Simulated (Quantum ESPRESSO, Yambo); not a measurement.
Planning a run of Quantum ESPRESSO 7.5 on MgS (honeycomb monolayer). The input:

```
&control
  calculation = 'bands'
  prefix = 'x'
  outdir = 'o'
  pseudo_dir = 'pseudo'
/
&system
  ibrav = 0
  nat = 2
  ntyp = 2
  ecutwfc = 76.0
  nbnd = 14
  force_symmorphic = .true.
/
&electrons
  conv_thr = 1e-9
  electron_maxstep = 80
  diago_full_acc = .true.
  diago_thr_init = 5e-6
/
ATOMIC_SPECIES
  Mg 24.305 Mg.upf
  S 32.06 S.upf
CELL_PARAMETERS angstrom
  4.0994673757 0.0000000001 0.0000000000
  -2.0497336879 3.5502428893 0.0000000000
  0.0000000000 0.0000000000 14.0000000000
ATOMIC_POSITIONS crystal
  Mg 0.3333333333 0.6666666667 0.5000251558
  S 0.6666666667 0.3333333333 0.4999748442
K_POINTS crystal
  25
  0.00000000 0.00000000 0.00000000 1
  0.06250000 0.00000000 0.00000000 1
  0.12500000 0.00000000 0.00000000 1
  0.18750000 0.00000000 0.00000000 1
  0.25000000 0.00000000 0.00000000 1
  0.31250000 0.00000000 0.00000000 1
  0.37500000 0.00000000 0.00000000 1
  0.43750000 0.00000000 0.00000000 1
  0.50000000 0.00000000 0.00000000 1
  0.47916667 0.04166667 0.00000000 1
  0.45833333 0.08333333 0.00000000 1
  0.43750000 0.12500000 0.00000000 1
  0.41666666 0.16666666 0.00000000 1
  0.39583333 0.20833333 0.00000000 1
  0.37500000 0.25000000 0.00000000 1
  0.35416666 0.29166666 0.00000000 1
  0.33333333 0.33333333 0.00000000 1
  0.29166666 0.29166666 0.00000000 1
  0.25000000 0.25000000 0.00000000 1
  0.20833333 0.20833333 0.00000000 1
  0.16666666 0.16666666 0.00000000 1
  0.12500000 0.12500000 0.00000000 1
  0.08333333 0.08333333 0.00000000 1
  0.04166667 0.04166667 0.00000000 1
  0.00000000 0.00000000 0.00000000 1
```

```sh
OMP_NUM_THREADS=1 mpirun -n 4 pw.x -nk 4 -in pw.in > pw.out
```

Question: How long will it take on 4 MPI ranks of Arm Neoverse N1, shared host, and how much memory?

It took 20 s; on shared hardware allow 9.8 s to 39 s. Peak host memory was 0.4 GiB.

[Paths, hosts, dates, memory and timing lines, banners, echoed tables and standing remarks are left out of the program output.]

[Logs are printed without paths, hosts, clocks, repeated set-up lines and the standing remarks that a program may print on its own settings, such as how far it seeks lower states.]

[Runs of the session that timed out or met a known fault of the program may be left out.]

[Hosts, paths, dates, database ids (printed as entryN), source tags and the programs' standing remarks are cut or masked in the printed files.]
